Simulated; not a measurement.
Entries from a set of simulations; values are calculated unless marked as measured.

**Core levels around Be_Al-H in AlN (P6_3mc)**

The cell holds 97 atoms: 47 Al, 48 N, 1 Be and 1 H. Its edges and angles: a = 10.844 Å, b = 10.844 Å, c = 10.036 Å, α = 90.0°, β = 90.0°, γ = 120.0°. It derives from AlN (space group P6_3mc). Nearest the centre at fractional (0.667, 0.667, 0.500): Be77 at 0.62 Å, H97 at 1.14 Å, N83 at 1.82 Å, N84 at 1.83 Å, N92 at 1.86 Å, N82 at 2.16 Å, Al85 at 3.02 Å, Al74 at 3.03 Å.

- method: plane-wave PAW DFT, PBE; core-level binding energies by total-energy differences with a full core hole, atom by atom
- program: unnamed code
- settings: cutoff 420 eV, 1×1×1 k-mesh, smearing width 0.01 eV, host energy dense -462.127 eV/atom, host miss at planned k 0.00493224 eV/atom, planned k 1x1x1 Gamma-centred, labelled N_a: 6, Al_b: 15, Be_c: 76, N_d: 82, N_e: 81, Al_f: 84, Al_g: 85, PAW set soft 2, cell from the host's, relaxed in a run of its own
- cost: 1 run, 3.3 min in all on 4 threads of Arm Neoverse V1, shared host (the runs of this entry)
- notes: One k-point samples the zone, so gaps and level spacings can miss the band edges. What this leaves open: sampling at the zone centre alone can move energies of charged and open-shell states by tenths of an eV or more in cells of this size; PBE makes the gap too small and tends to spread out bound carriers.
- shift of N 1s on N82, 2.2 Å from the centre: +0.92 eV
- shift of N 1s on N83, 1.8 Å from the centre: -0.11 eV
- shift of Al 2p on Al85, 3.0 Å from the centre: +0.11 eV
- shift of Al 2p on Al86, 3.1 Å from the centre: -0.07 eV

The largest shift is +0.92 eV, on N82: a higher binding energy, as for an atom that has lost valence charge or screens less. Total-energy differences hold the final-state screening. The far atom is only some ångströms off, so it stands for the bulk roughly; holes see their images.

[Hosts, paths, dates, database ids (printed as entryN), source tags and the programs' standing remarks are cut or masked in the printed files.]
